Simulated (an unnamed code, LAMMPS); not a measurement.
# A ladder of settings on free surface of ionic liquid ethylammonium methanesulfonate at 400 K (95 atoms), part 3 of 4

One fixed geometry of free surface of ionic liquid ethylammonium methanesulfonate at 400 K (95 atoms) is solved on a ladder of settings. A setting counts as converged where the r.m.s. difference of forces stays under 1 % of the r.m.s. force.

unnamed code; Kohn-Sham DFT, PBE+D3(BJ), PAW (set soft_2), plane waves.

The cell: 15 C, 5 N, 55 H, 5 S and 15 O. The network of contacts between molecules at the start is that of the classical potential that made the cell. Beside vacuum, support functions can miss their usual error bounds without a warning. Only the Γ point is sampled, in a cell whose shortest periodic width is 9 Å.

So far. Step 5 (Isolated slab (cell lengthened by the program)): Forces differ from the reference by 3.5 meV/Å r.m.s., 0.29 % of their size; the energy by +0.059 meV/atom and the gap by -0.056 eV. It took 33 s and 9 cycles; the reference's time can't be set against it, since the two runs asked for unlike analyses. Step 6 (Functional HSE06+D3(BJ)): Forces differ from the reference by 308 meV/Å r.m.s., 25 % of their size; the gap by +1.4 eV.

### Step 7. Support functions high

With localised support functions most steps grow linearly with size, though the diagonalisation grows faster unless the density matrix is cut; this run measures error and cost at this size.

This step: Kohn-Sham DFT, PBE+D3(BJ), PAW (set soft_2), localised support functions (high) (unnamed code).

input.yaml reads:

```yaml
crystal:
  lattice:
    - [8.96413, 0.0, 0.0]
    - [0.0, 8.96413, 0.0]
    - [0.0, 0.0, 21.78341]
  atoms:
    [... the 95 atom lines of step 3 ...]
kpoints:
  mp_grid: { grid: [1, 1, 1] }
hamiltonian:
  xc: pbe
  dispersion: d3bj
scf:
  occupations: { method: fixed }
  eigensolver: { kind: { support_functions: { accuracy: high } } }
  mixing: { beta: 0.2 }
  max_iter: 150
output:
  forces: true
  populations: true
  dos:
    method: { smearing: { sigma: 0.1 } }
    de: 0.1
    projected: { site_lists: { C: [C], H: [H], "N": ["N"], O: [O], S: [S] } }
  eigenvalues: true
```

Launch:

```bash
$ dft run input.yaml --threads 4 --pin off --max-ram 8192MiB --backend cpu --events-out ev --progress --plain --runs-dir out
```

Numbers of over 12 decimals in the logs are rounded to 6 here.

What it wrote:

```text
Warning: scf.eigensolver.kind.support_functions: disabling space-group detection — the functions' gradient is summed over unrotated k-points, so no spatial operation reduces the k-mesh or symmetrises the density; time reversal is kept, so that k and −k are solved as one point where they differ and the mesh holds both, and exact exchange and, on two spinor components, a DFT+U term hold to it where the run has them: [...]
Warning: basis.ecutwfc = 631 eV, auto-derived: no grid that the accuracy of the support functions lays serves the files at the lower one that their records recommend; a deck with other species or settings can derive another value
settings of this run that can trade accuracy for cost: scf.eigensolver.kind.support_functions [...]
Engine: dft, aarch64-unknown-linux-gnu
Pseudopotentials: kind: paw
Pseudopotential: C, paw, valence charge 4, recommended cutoff 420 eV (normal), C.paw
Pseudopotential: N, paw, valence charge 5, recommended cutoff 420 eV (normal), N.paw
Pseudopotential: H, paw, valence charge 1, recommended cutoff 420 eV (normal), H.paw
Pseudopotential: S, paw, valence charge 6, recommended cutoff 420 eV (normal), S.paw
Pseudopotential: O, paw, valence charge 6, recommended cutoff 420 eV (normal), O.paw
[... 5 lines on functional and potentials left out ...]
Error: memory limit exceeded: the `scf loop` phase needs 9.57 GiB against the run's memory maximum of 8.00 GiB; largest carriers: support functions 6.25 GiB, kept support functions 1.03 GiB, density mixer 0.71 GiB, ion tables 0.53 GiB, unmodelled-tail allowance 0.36 GiB; [...]
with nothing else changed it takes a maximum of at least 9.57 GiB, with nothing to spare, and 10.53 GiB leaves up to a tenth: --max-ram 10.53GiB where that set the maximum, else more of the term that did, and with no share typed, where 10.53 GiB is over 0.88 of the host's memory or its container's limit, [...]
```

The job ended after 6.6 s (4 threads of Arm Neoverse V2, shared host; peak memory 0.68 GiB).

The run ended with an error.

The program's message: “Error: memory limit exceeded: the `scf loop` phase needs 9.57 GiB against the run's memory maximum of 8.00 GiB; largest carriers: support functions 6.25 GiB, kept support functions 1.03 GiB, density m …”

The refusal is over memory: the job needs 9.57 GiB where 8.00 GiB were allowed.

### Step 8. Support functions high

After the refusal for memory the run is tried again with basis.xc_grid typed, in the hope of saving memory. Against the reference, the basis becomes support functions and the exchange-correlation grid changes.

input.yaml: that of step 7 with these lines changed.

```diff
@@ -25 +25,3 @@
   eigenvalues: true
+basis:
+  xc_grid: 1
```

What it wrote:

```text
Warning: scf.eigensolver.kind.support_functions: disabling space-group detection — the functions' gradient is summed over unrotated k-points, so no spatial operation reduces the k-mesh or symmetrises the density; time reversal is kept, so that k and −k are solved as one point where they differ and the mesh holds both, and exact exchange and, on two spinor components, a DFT+U term hold to it where the run has them: [...]
Warning: basis.ecutwfc = 631 eV, auto-derived: no grid that the accuracy of the support functions lays serves the files at the lower one that their records recommend; a deck with other species or settings can derive another value
Warning: support functions under the default level of basis.xc_grid: at basis.xc_grid: 1 exchange and correlation are summed on fewer points, where forces can miss the bounds of the functions' level; take no difference of energies between a run at 1 and one at another level, and run at basis.xc_grid: [...]
settings of this run that can trade accuracy for cost: scf.eigensolver.kind.support_functions [...]
Engine: dft, aarch64-unknown-linux-gnu
Pseudopotentials: kind: paw
Pseudopotential: C, paw, valence charge 4, recommended cutoff 420 eV (normal), C.paw
Pseudopotential: N, paw, valence charge 5, recommended cutoff 420 eV (normal), N.paw
Pseudopotential: H, paw, valence charge 1, recommended cutoff 420 eV (normal), H.paw
Pseudopotential: S, paw, valence charge 6, recommended cutoff 420 eV (normal), S.paw
Pseudopotential: O, paw, valence charge 6, recommended cutoff 420 eV (normal), O.paw
[... 5 lines on functional and potentials left out ...]
Error: memory limit exceeded: the `scf loop` phase needs 9.52 GiB against the run's memory maximum of 8.00 GiB; largest carriers: support functions 6.25 GiB, kept support functions 1.03 GiB, density mixer 0.71 GiB, iteration grids 0.44 GiB, unmodelled-tail allowance 0.36 GiB; [...]
with nothing else changed it takes a maximum of at least 9.52 GiB, with nothing to spare, and 10.47 GiB leaves up to a tenth: --max-ram 10.47GiB where that set the maximum, else more of the term that did, and with no share typed, where 10.47 GiB is over 0.88 of the host's memory or its container's limit, [...]
```

Run time: 6.6 s. Hardware: 4 threads; peak memory 0.71 GiB.

The run ended with an error.

The program's message: “Error: memory limit exceeded: the `scf loop` phase needs 9.52 GiB against the run's memory maximum of 8.00 GiB; largest carriers: support functions 6.25 GiB, kept support functions 1.03 GiB, density m …”

The refusal is over memory: the job needs 9.52 GiB where 8.00 GiB were allowed.

### Step 9. Changed: crystal.symmetry.detect = false

Changed here: crystal.symmetry.detect = false.

This step: Kohn-Sham DFT, PBE+D3(BJ), PAW (set soft_2), plane waves (unnamed code).

input.yaml, the sections that differ from step 8:

```yaml
crystal:
  lattice:
    - [8.96413, 0.0, 0.0]
    - [0.0, 8.96413, 0.0]
    - [0.0, 0.0, 21.78341]
  atoms:
    [... the 95 atom lines of step 3 ...]
  symmetry: { detect: false }
scf:
  occupations: { method: fixed }
# kpoints, hamiltonian, output: as in step 8
# basis: removed
```

What it wrote:

```text
[...]
Crystal: 95 atoms, lattice volume = 1750.420 Å³
Basis set: ecut = 420 eV, 34105 PW (Γ), exchange–correlation on 120×120×300 points (8 copies of the dense FFT grid, shifted against one another)
Bands: 225, of which v1, the nominal top of the filled ones, is band 130 counted from 1 (129 counted from 0)
Symmetry: 1 space group operations
k-points: 1
[...]
SCF iter   1: F=—  HF=-19587.660668 eV  |F-HF|=—  |Δ(HF+E_count)|=         —  Δρ=3.73e-3  dr2=3.64e-1  ethr=1.77e-3  ⟨swp⟩=5.0  Hψ=852  notcnv=0  defer=93
[...]
SCF iter   8: F=—  HF=-19587.554305 eV  |F-HF|=—  |Δ(HF+E_count)|=   1.14e-6  Δρ=4.67e-6  dr2=2.43e-7  ethr=9.27e-10  ⟨swp⟩=2.0  Hψ=263  notcnv=0  defer=92
SCF iter   9: F=-19587.554305 eV  HF=-19587.554305 eV  |F-HF|=5.08e-9  |Δ(HF+E_count)|=   1.92e-7  Δρ=2.01e-6  dr2=4.84e-8  ethr=3.85e-11  ⟨swp⟩=19.0  Hψ=1793  notcnv=0
SCF 1 converged in 9 iterations: F = -19587.554305 eV  dr2 = 4.84e-8
[...]
SCF converged after 9 iterations
Free energy (F): -19587.554305 eV
[...]
Internal energy: -19587.554305 eV  (E = F + TS)
E sigma→0 (E₀):  -19587.554305 eV
Fermi energy:    -2.483019 eV
[...]
Σ components = -19587.554305   (vs F -19587.554305, Δ=0.00e0)
--- Forces (eV/Å), atoms counted from 1 ---
  atom   1  C      0.05171185    -0.22090746    -2.70128768
  atom   2  C      0.08459269     0.24153931     1.27655653
  atom   3  N     -1.30964393    -0.00007492    -0.72102899
  atom   4  H      1.17252647     2.57026619     1.82257553
[...]
atom  95  H      1.54270999    -0.32060754    -0.82268429
  max |Σ_I F_I| component: 9.60e-5 eV/Å
--- Band table (eV) ---
[...]
--- Löwdin populations: 95 sites ---
  site symbol       q [e]
     0      C      4.5029
     1      C      4.1546
     2      N      5.3645
[...]
94      H      0.8028
  spilling = 0.019050 (of n_electrons = 260.000000)
```

Run time: 13 s. Hardware: 4 threads; peak memory 1.6 GiB.

Forces differ from the reference by 0.001 meV/Å r.m.s., 0 % of their size.

Runs without a result: support functions high (refused); support functions high (refused).

### Step 10. What each setting buys

Differences are against the plane-wave reference (Kohn-Sham DFT, PBE+D3(BJ), PAW (set soft_2), plane waves), whose r.m.s. force component is 1.23 eV/Å. Energies are set beside the reference only for runs with its functional, potentials and electron count. Times are for 4 threads of Arm Neoverse V2, shared host. The reference's time includes ELF and grids, which some other runs skip.

```
                                           run  Δ force, r.m.s. (meV/Å)  share of r.m.s. force (%)  Δ energy (meV/atom)  Δ gap (eV)  cycles     time  host memory (GiB)
                                     reference                        -                          -                    -           -       9     13 s                1.6
                      support functions medium                     5.84                      0.477                -4.24      0.0011      17    2 min                3.8
isolated slab (cell lengthened by the program)                     3.50                      0.286               0.0589     -0.0563       9     33 s                3.3
                       functional HSE06+D3(BJ)                      308                       25.1                    -        1.44      16  2.4 min                3.3
               crystal.symmetry.detect = false                    0.001                          0                    -           0       9     13 s                1.6
```

### Step 11. What the reference run shows

The comparisons rest on this run, so its electronic structure is set out here.

Length of the force by element:

```csv
element,coordination,atoms,mean length of the force (eV/Å),spread,least,most
C,all,15,2.48,1.10,0.558,4.22
H,all,55,1.21,0.693,0.276,3.36
N,all,5,2.65,1.38,0.788,4.71
O,all,15,2.21,1.23,0.280,4.64
S,all,5,3.35,1.68,1.38,5.41
```

Löwdin charges by element (they lack the spilled electrons, 0.052 e an atom on average):

```
element  coordination  atoms  mean charge (e)  spread   least    most
      C           all     15           -0.427   0.219  -0.702  -0.138
      H           all     55            0.244  0.0644   0.162   0.368
      N           all      5           -0.356  0.0139  -0.378  -0.338
      O           all     15           -0.811  0.0158  -0.839  -0.786
      S           all      5             2.37  0.0385    2.32    2.42
```

States in the cell by windows of 1 eV, zero at the Fermi level; the larger projections on atomic orbitals stand beside the total:

| from (eV) | to (eV) | total | O p | C p | H s | N p |
| --- | --- | --- | --- | --- | --- | --- |
| -10 | -9 | 5.5 | 0.9 | 0.5 | 1.3 | 1.1 |
| -9 | -8 | 18.8 | 2.2 | 2.2 | 4.3 | 7.0 |
| -8 | -7 | 7.2 | 0.8 | 1.2 | 1.3 | 2.3 |
| -7 | -6 | 19.1 | 4.5 | 5.4 | 2.6 | 2.3 |
| -6 | -5 | 28.9 | 8.2 | 8.0 | 4.1 | 2.2 |
| -5 | -4 | 24.4 | 3.9 | 11.6 | 6.5 | 1.1 |
| -4 | -3 | 25.1 | 4.6 | 11.7 | 6.8 | 1.1 |
| -3 | -2 | 24.7 | 16.4 | 3.7 | 3.0 | 0.5 |
| -2 | -1 | 23.1 | 18.2 | 2.5 | 0.9 | 0.2 |
| -1 | 0 | 14.1 | 12.7 | 0.8 | 0.2 | 0.1 |
| 0 | 1 | 0.6 | 0.6 | 0.0 | 0.0 | 0.0 |
| 1 | 4 | 0.0 | 0.0 | 0.0 | 0.0 | 0.0 |
| 4 | 5 | 5.9 | 0.1 | 0.2 | 1.8 | 0.0 |

The curve was stored every 0.100 eV, coarse against its broadening of 0.08 eV, so these counts are rough.

With fixed occupations the program's Fermi level is the highest filled level; weight inside the gap is the broadening of levels at its edges.

Between -24 and -10 eV lie 69 more states.

The levels nearest the highest filled one (over half full), pooled over k-points and spins:

| level less the highest filled one (eV) | occupation |
| --- | --- |
| -0.756 | 2 |
| -0.655 | 2 |
| -0.624 | 2 |
| -0.565 | 2 |
| -0.167 | 2 |
| 0 | 2 |
| 4.18 | 0 |
| 4.37 | 0 |
| 4.93 | 0 |
| 5.46 | 0 |
| 5.53 | 0 |
| 5.61 | 0 |

Planar average of the electrostatic potential energy along the normal, with the Fermi level as zero, after a running mean with a triangular window 4 Å wide at its base:

```csv
height (Å),potential energy (eV)
0.0,5.23
0.6,5.22
1.3,5.21
1.9,5.20
2.5,5.16
3.0,4.97
3.8,4.37
4.4,3.70
4.9,2.91
5.5,2.13
6.2,1.30
6.8,0.84
7.4,0.75
8.0,1.04
8.7,1.40
9.3,1.39
9.9,1.07
10.5,0.61
11.2,0.55
11.8,1.00
12.3,1.72
12.9,2.29
13.7,2.22
14.2,1.60
14.8,1.08
15.4,1.09
16.1,2.04
16.7,3.07
17.3,3.93
17.9,4.54
18.6,4.93
19.2,5.13
19.8,5.22
20.3,5.24
21.1,5.24
21.6,5.23
```

Electrostatic potential energy in the ca plane at fractional y = 0.290, with atoms of H and N and O and C and S within 0.2 Å of it. With pseudopotentials it is smooth inside the atoms' cores, unlike the true potential.

Ten even steps from '0' (-41 eV) to '9' (4 eV), each cell a mean:
```
99999999987689999999999733799988889999999999
99999999998999999999999400388853489999999999
99999999999999999999999500256610069999999999
99999999999999999999999841002510068999999999
99999999999999999999999972010453447999999999
99999999999999999999999972010478615999999999
99999999999999999999999985112689868999999999
99999999999999999999999998767899999999999999
99999999999999999999999999999999999999999999
99999999999999999999999999999999999999999999
99999999999999999999999999999999999999999999
98777899999999999999999999999999999999999999
86313689999999999999999999999999999999999999
84000489999999999999999999999999999999999999
84000489999999999999999999999999999999999999
86211369999999999999999999999999999999999999
88761007999999999999998888899999999999999999
99971006999999999999987425899999999999999999
99995238999999999999985001799999999999999999
99999888899999999999874001789999999999999999
99999998788999999999987432489999999999999999
99999998788899999999999872279999999999999999
99999998875489999999999997789999999999999999
99999999872079999999999999999999999999999999
```
Columns run along c (16.0 Å, from fractional 0.27 to 1.00 of the cell; values clipped at the 3rd and 97th percentile), rows up along a (9.0 Å). Atoms in or near the plane, at fractional coordinates: H at (0.44, 0.02), N at (0.66, 0.20), H at (0.69, 0.10), O at (0.35, 0.27), C at (0.79, 0.86), S at (0.71, 0.78), O at (0.67, 0.91), H at (0.82, 0.76).

Valence density in the ca plane at fractional y = 0.290, with atoms of H and N and O and C and S within 0.2 Å of it. It is the smooth field of the valence electrons, not physical close to the nuclei.

Ten steps, logarithmic in the rise over the least value, from '0' (0.0 e/Å³) to '9' (6.8 e/Å³), each cell a mean:
```
00000000000000012344211100000135776322344320
00000000000000001121111000000147997433566421
00000000000000000000010000000147997555676531
00000000000000000000000000000125777666776542
00000000000000000000000000000013465466666642
00000000000000000000000000000001355455445652
00000000000000000000000000000001245554223431
00000000000000000000000000000001234442111110
00000000000000000000000111000000123321000000
00000000122110000000001111000000011110000000
00000001344321000000001111000000000000000000
00000002456532100000001110000000000000000000
00000012466653200000000000000000000000000000
00000112456654210000000000000000011110000000
00011233455565321000000000000001112221000000
00013544445677631000000000000011222221000000
00025654334689852000000000000123443210000000
00014543223699952000000000001246764210000000
00012222112578742000000000002468875200000000
00000111001245432110000000002468875310000000
00000000000112233321000000001356775310000000
00000000000001234443100000000123465310000000
00000000000000124565310000000012333200001000
00000000000000023566311000000013443211122210
```
Columns run along c (16.0 Å, from fractional 0.13 to 0.87 of the cell), rows up along a (9.0 Å). Atoms in or near the plane, at fractional coordinates: H at (0.44, 0.02), N at (0.66, 0.20), H at (0.69, 0.10), O at (0.35, 0.27), H at (0.21, 0.30), C at (0.79, 0.86), S at (0.71, 0.78), O at (0.67, 0.91), H at (0.82, 0.76).

Mean Löwdin charges: C -0.43, H +0.24, N -0.36, O -0.81, S +2.37 e (they miss 1.9 % of the electrons, so they add up to more than the cell's charge). The largest share in the top eV of filled states is O p (92 % of the projected weight), and in the lowest eV of empty states H s (58 % of the projected weight).

[end of part 3 of 4]

[Logs are printed without paths, hosts, clocks, repeated set-up lines and the standing remarks that a program may print on its own settings, such as how far it seeks lower states.]

[Hosts, paths, dates, database ids (printed as entryN), source tags and the programs' standing remarks are cut or masked in the printed files.]
